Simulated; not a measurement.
## Te3As2 (quintuple layer): a many-body input that goes wrong, and its mend

What is wrong with this input for Te3As2 (quintuple layer)?

Method: G0W0 on PBE, plane waves, PAW; PAW set soft_1.

## (1) The structure

The cell holds 5 atoms: 3 Te and 2 As. Its edges and angles: a = 4.068 Å, b = 4.068 Å, c = 37.100 Å, α = 90.0°, β = 90.0°, γ = 120.0°. Vacuum lies along c.

The structure was relaxed with PBE. The runs that relaxed it are not among those shown. Spin-orbit coupling is left out unless a step names it. The Coulomb interaction is cut off across the vacuum.

## (2) First try

input.yaml

```yaml
crystal:
  lattice:
    - [4.0679918065, 0.0, 0.0]
    - [-2.0339959032, 3.5229842468, 0.0]
    - [0.0, 0.0, 37.1]
  atoms:
    - { symbol: Te, position: [0.0, 0.0, 0.5] }
    - { symbol: As, position: [0.3333333333, 0.6666666667, 0.5501909022] }
    - { symbol: As, position: [0.6666666667, 0.3333333333, 0.4498090978] }
    - { symbol: Te, position: [0.6666666667, 0.3333333333, 0.5934760859] }
    - { symbol: Te, position: [0.3333333333, 0.6666666667, 0.4065239141] }
  periodic: [true, true, false]
kpoints:
  mp_grid: { grid: [3, 3, 1] }
hamiltonian:
  xc: pbe
  pseudopotentials: { kind: paw, paw: { folder: soft_1 } }
scf:
  occupations: { method: fixed }
gw:
  n_empty_bands: 2
  ecut_chi: 80
  qp_bands: [v2, c2]
  qp_kpoints: band_edges
  screening: { model: contour_deformation }
```

On the command line:

```bash
$ dft run input.yaml --threads 4 --pin off --max-ram 17510MiB --backend cpu --events-out ev --progress --plain --runs-dir out
```

Numbers of over 12 decimals in the logs are rounded to 6 here.

What it wrote:

```text
Engine: dft, aarch64-unknown-linux-gnu
Pseudopotentials: kind: paw
Pseudopotential: Te, paw, valence charge 16, recommended cutoff 420 eV (normal), soft_1/Te.paw
Pseudopotential: As, paw, valence charge 15, recommended cutoff 420 eV (normal), soft_1/As.paw
Functional definition: PBE
  parameter kappa = 0.804
  parameter beta = 0.066725
  exchange = pbe_x(kappa = kappa, mu = beta*pi^2/3)
  correlation = pbe_c(beta = beta)
Crystal: 5 atoms, lattice volume = 531.698 Å³
Basis set: ecut = 420 eV, 10407 PW (Γ)
Bands: 47, of which v1, the nominal top of the filled ones, is band 39 counted from 1 (38 counted from 0)
Symmetry: 12 space group operations
Space group: P-3m1 (ITA 164), of the structure as read, at distance tolerance 8.1e-5 Å
k-points: 3 of 9
Non-local potential: Te, projectors of the file, l = 0: 2, l = 1: 2, l = 2: 2, l = 3: 1
Non-local potential: As, projectors of the file, l = 0: 2, l = 1: 2, l = 2: 3, l = 3: 1
PAW form: soft (Blöchl's): semilocal exchange-correlation on the pseudo side does not see the compensation charge
PAW one-centre angular grid: Te, 590 points (default); XC on 64 Gauss nodes
PAW one-centre angular grid: As, 590 points (default); XC on 64 Gauss nodes
Initial density: superposition of atomic densities (neutral atoms: chi_scale 0, normalization atom)
Initial wavefunctions: pseudopotential atomic-orbital guess
Functional: x = pbe(κ = 0.804, μ = 0.219515), c = pbe(β = 0.066725)
iter 1 solved again at ethr=4.97e-4 eV; its pass at ethr=3.10e-3 eV (dr2=3.88e-1 eV) is discarded
SCF iter   1: F=—  HF=-30652.566533 eV  |F-HF|=—  |Δ(HF+E_count)|=         —  Δρ=7.66e-3  dr2=3.98e-1  ethr=4.97e-4  ⟨swp⟩=2.0  Hψ=723  notcnv=0  defer=16
preconditioner: auto → Resta (q_TF=auto, 1.981 Å⁻¹)  ε∞=1.9  [insulator: Δε(μ)=1.242 eV  Ē_g=8.847 eV  n_scr=88 (ndim 8)  ℏωp=8.5 eV  f_vac=0.707  ε∞_Penn≈1.9  vacuum switching on, ρ_ref=5.7e-3 e/Å³]
SCF iter   2: F=—  HF=-30652.578744 eV  |F-HF|=—  |Δ(HF+E_count)|=   1.22e-2  Δρ=4.63e-3  dr2=4.72e-1  ethr=4.97e-4  ⟨swp⟩=3.3  Hψ=193  notcnv=0  defer=16
SCF iter   3: F=—  HF=-30652.576673 eV  |F-HF|=—  |Δ(HF+E_count)|=   2.07e-3  Δρ=3.61e-3  dr2=4.19e-1  ethr=4.97e-4  ⟨swp⟩=4.0  Hψ=205  notcnv=0  defer=16
SCF iter   4: F=—  HF=-30652.542948 eV  |F-HF|=—  |Δ(HF+E_count)|=   3.37e-2  Δρ=9.17e-4  dr2=2.84e-3  ethr=4.97e-4  ⟨swp⟩=3.0  Hψ=202  notcnv=0  defer=16
SCF iter   5: F=—  HF=-30652.543550 eV  |F-HF|=—  |Δ(HF+E_count)|=   6.02e-4  Δρ=2.53e-4  dr2=2.39e-4  ethr=3.64e-6  ⟨swp⟩=4.0  Hψ=277  notcnv=0  defer=17
SCF iter   6: F=—  HF=-30652.543629 eV  |F-HF|=—  |Δ(HF+E_count)|=   7.89e-5  Δρ=4.31e-5  dr2=1.63e-5  ethr=3.06e-7  ⟨swp⟩=4.0  Hψ=300  notcnv=0  defer=16
SCF iter   7: F=—  HF=-30652.543631 eV  |F-HF|=—  |Δ(HF+E_count)|=   1.78e-6  Δρ=1.60e-5  dr2=2.30e-6  ethr=2.09e-8  ⟨swp⟩=3.7  Hψ=284  notcnv=0  defer=16
SCF iter   8: F=—  HF=-30652.543632 eV  |F-HF|=—  |Δ(HF+E_count)|=   1.41e-6  Δρ=4.10e-6  dr2=1.07e-7  ethr=2.95e-9  ⟨swp⟩=4.0  Hψ=292  notcnv=0  defer=17
SCF iter   9: F=-30652.543632 eV  HF=-30652.543632 eV  |F-HF|=2.42e-9  |Δ(HF+E_count)|=   6.43e-8  Δρ=9.36e-7  dr2=6.55e-9  ethr=1.28e-10  ⟨swp⟩=21.0  Hψ=793  notcnv=0
SCF 1 converged in 9 iterations: F = -30652.543632 eV  dr2 = 6.55e-9
[...]
NSCF: frozen V_eff on 3 k-points
SCF converged after 9 iterations
Free energy (F): -30652.543632 eV
Harris-Foulkes:  -30652.543632 eV  (|F-HF|=2.42e-9)
Internal energy: -30652.543632 eV  (E = F + TS)
E sigma→0 (E₀):  -30652.543632 eV
Fermi energy:    -5.286126 eV
--- Per-component energies (eV) ---
  E_band       = -2349.319898
  E_kinetic    = 704.342823
  E_local      = -252295.206430  (includes V_loc(G=0)·N_el)
  E_nonlocal   = -589.092229
  E_hartree    = 125845.102574
  E_xc         = -505.475491
  E_vxc        = -449.436776  (∫ρ·V_xc dr)
  E_paw        = -18038.936680  (= ΣΔE_a)
  E_vpaw       = -1410.114163  (= ΣTr[D̂ρ^β])
  E_aug_tail   = 0.000256  (compensation charges beyond the density's cutoff)
  E_ewald      = 114226.721545
  E_smearing   = -0.000000  (= −TS)
  E_closure    = 0.000000  (closes the sum)
  Σ components = -30652.543632   (vs F -30652.543632, Δ=0.00e0)
--- Band table (eV) ---
  k-point 0: bands = [... 35 lower, -6.1136, -5.6243, -5.2861, -5.2861, -4.1127, -3.8183, -3.8183, -2.6313, ... 4 higher]
  k-point 1: bands = [... 35 lower, -7.0972, -6.1573, -5.5852, -5.4130, -3.6518, -3.1438, -3.0002, -1.7238, ... 4 higher]
  k-point 2: bands = [... 35 lower, -7.8842, -6.4053, -5.4843, -5.4843, -3.3791, -2.7575, -2.7575, -1.3819, ... 4 higher]
Error: G₀W₀ refused: the quasiparticle rows reach c2, inside the degenerate multiplet of c2 to c3 at k-index 0, which gw.n_empty_bands = 2 cuts: a row's own level would stand in its own sum at a weight under one; raise gw.n_empty_bands to 3 or more, or end gw.qp_bands at c1 or below
```

Elapsed: 2.9 s, on 4 threads of Arm Neoverse V2, shared host; peak memory 0.68 GiB.

Reading the cycles: dr2 is the Hartree energy of the density residual (eV), the measure of convergence; HF is the Harris–Foulkes estimate of the energy, which meets the free energy F at convergence.

**What went wrong?**

The self-consistent loop converged; the step after it was not made. The program's words: G₀W₀ refused: the quasiparticle rows reach c2, inside the degenerate multiplet of c2 to c3 at k-index 0, which gw.n_empty_bands = 2 cuts: a row's own level would stand in its own sum at a weight under one; raise gw.n_empty_bands to 3 or more, or end gw.qp_bands at c1 or below

The fault: two empty bands. The screening and the self-energy are sums over empty states, and two bands hold almost none of them; where the cut also splits a degenerate level, the program refuses for that.

## (3) A better input

Now the one-shot GW correction: screening in the RPA, then the self-energy of the levels asked for. This step takes PAW set soft_1 files.

input.yaml: that of step 2 with these lines changed.

```diff
@@ -20,4 +20,4 @@
 gw:
-  n_empty_bands: 2
-  ecut_chi: 80
+  n_empty_bands: 294
+  ecut_chi: 39.0
   qp_bands: [v2, c2]
```

What it wrote:

```text
[...]
Crystal: 5 atoms, lattice volume = 531.698 Å³
Basis set: ecut = 420 eV, 10407 PW (Γ)
Bands: 47, of which v1, the nominal top of the filled ones, is band 39 counted from 1 (38 counted from 0)
[... 1 set-up line as in the run before ...]
[...]
k-points: 3 of 9
[...]
SCF iter   9: F=-30652.543632 eV  HF=-30652.543632 eV  |F-HF|=2.42e-9  |Δ(HF+E_count)|=   6.43e-8  Δρ=9.36e-7  dr2=6.55e-9  ethr=1.28e-10  ⟨swp⟩=21.0  Hψ=793  notcnv=0
SCF 1 converged in 9 iterations: F = -30652.543632 eV  dr2 = 6.55e-9
[...]
NSCF: frozen V_eff on 3 k-points
G₀W₀ screening: q 1/3
[... further progress lines ...]
[...]
SCF converged after 9 iterations
Free energy (F): -30652.543632 eV
[...]
Internal energy: -30652.543632 eV  (E = F + TS)
E sigma→0 (E₀):  -30652.543632 eV
Fermi energy:    -5.286126 eV
[...]
--- Band table (eV) ---
[...]
ik  band        ε_KS         Σx   Σc(E_QP)       V_xc       Z   E_QP_lin       E_QP  E_QP is
     0    38     -5.2861   -15.1239     1.4270   -13.9946  0.7006    -4.9915    -4.9884  root
     0    39     -5.2861   -15.1239     1.4270   -13.9946  0.7006    -4.9915    -4.9884  root
     0    40     -4.1127   -10.3646    -3.1898   -13.8662  0.7124    -3.7969    -3.8008  root
     0    41     -3.8183   -11.0542    -2.5456   -13.8201  0.7009    -3.5962    -3.5980  root
     1    38     -5.5852   -13.9845     1.0443   -13.2717  0.6992    -5.2576    -5.2537  root
     1    39     -5.4130   -15.0999     1.5114   -13.8830  0.6982    -5.1215    -5.1184  root
     1    40     -3.6518   -10.1434    -2.9947   -13.3327  0.7085    -3.4558    -3.4573  root
     1    41     -3.1438   -10.9355    -2.8428   -14.0357  0.6964    -2.8835    -2.8865  root
     2    38     -5.4843   -14.5131     1.2983   -13.5474  0.6994    -5.1556    -5.1516  root
     2    39     -5.4843   -14.5131     1.2983   -13.5474  0.6994    -5.1556    -5.1516  root
     2    40     -3.3791    -9.7437    -3.0314   -12.9481  0.7053    -3.2049    -3.2061  root
     2    41     -2.7575   -10.4969    -3.0486   -13.7725  0.6945    -2.5277    -2.5305  root
```

Wall time 28 s (4 threads); peak memory 1.9 GiB.

This step gave:

```yaml
bands_summed: 333
plane_waves_in_the_screening_matrix: 277
q_points_in_the_mesh: 9
g0w0_gap_on_the_mesh: 1.188 eV
k_of_the_valence_top: 0, 0, 0
k_of_the_conduction_bottom: 0, 0, 0
starting_gap_on_the_mesh: 1.173 eV
z_at_the_valence_top: 0.7006
z_at_the_conduction_bottom: 0.7124
least_direct_g0w0_gap_on_the_computed_points: 1.188 eV
```

The gap on the mesh goes from 1.17 eV to 1.19 eV, a correction of +0.01 eV. Between the two edge states, bare exchange in place of the xc potential would open the gap by 4.63 eV, and correlation takes back 4.62 eV.

## (4) Outcome

| Item | Value |
| --- | --- |
| first try | the many-body step was refused after 2.9 s |
| better run | G0W0 gap on the mesh 1.19 eV (3×3×1 mesh, 294 empty bands, screening to 39 eV, PAW set soft_1 files) |

The second run differs in: empty bands and screening cutoff (eV). Bands and cutoff are finite, so the gap is not at the basis limit. The miss can reach some tenths of an eV and take either sign; the mesh is an error of its own. Mesh or cutoff lie under what a gap needs, so these runs test behaviour and cost; their gaps are not to be quoted. The mesh in the plane is coarse for a sheet; gap and any exciton binding can still move on denser ones. The many-body steps are scalar-relativistic: spin-orbit coupling is not in them.

[Paths, hosts, dates, memory and timing lines, banners, echoed tables and standing remarks are left out of the program output.]

[Logs are printed without paths, hosts, clocks, repeated set-up lines and the standing remarks that a program may print on its own settings, such as how far it seeks lower states.]

[Runs of the session that timed out or met a known fault of the program may be left out.]

[Cells called generated may have been cut or substituted from an entry of the Crystallography Open Database or the Materials Project.]

[Hosts, paths, dates, database ids (printed as entryN), source tags and the programs' standing remarks are cut or masked in the printed files.]
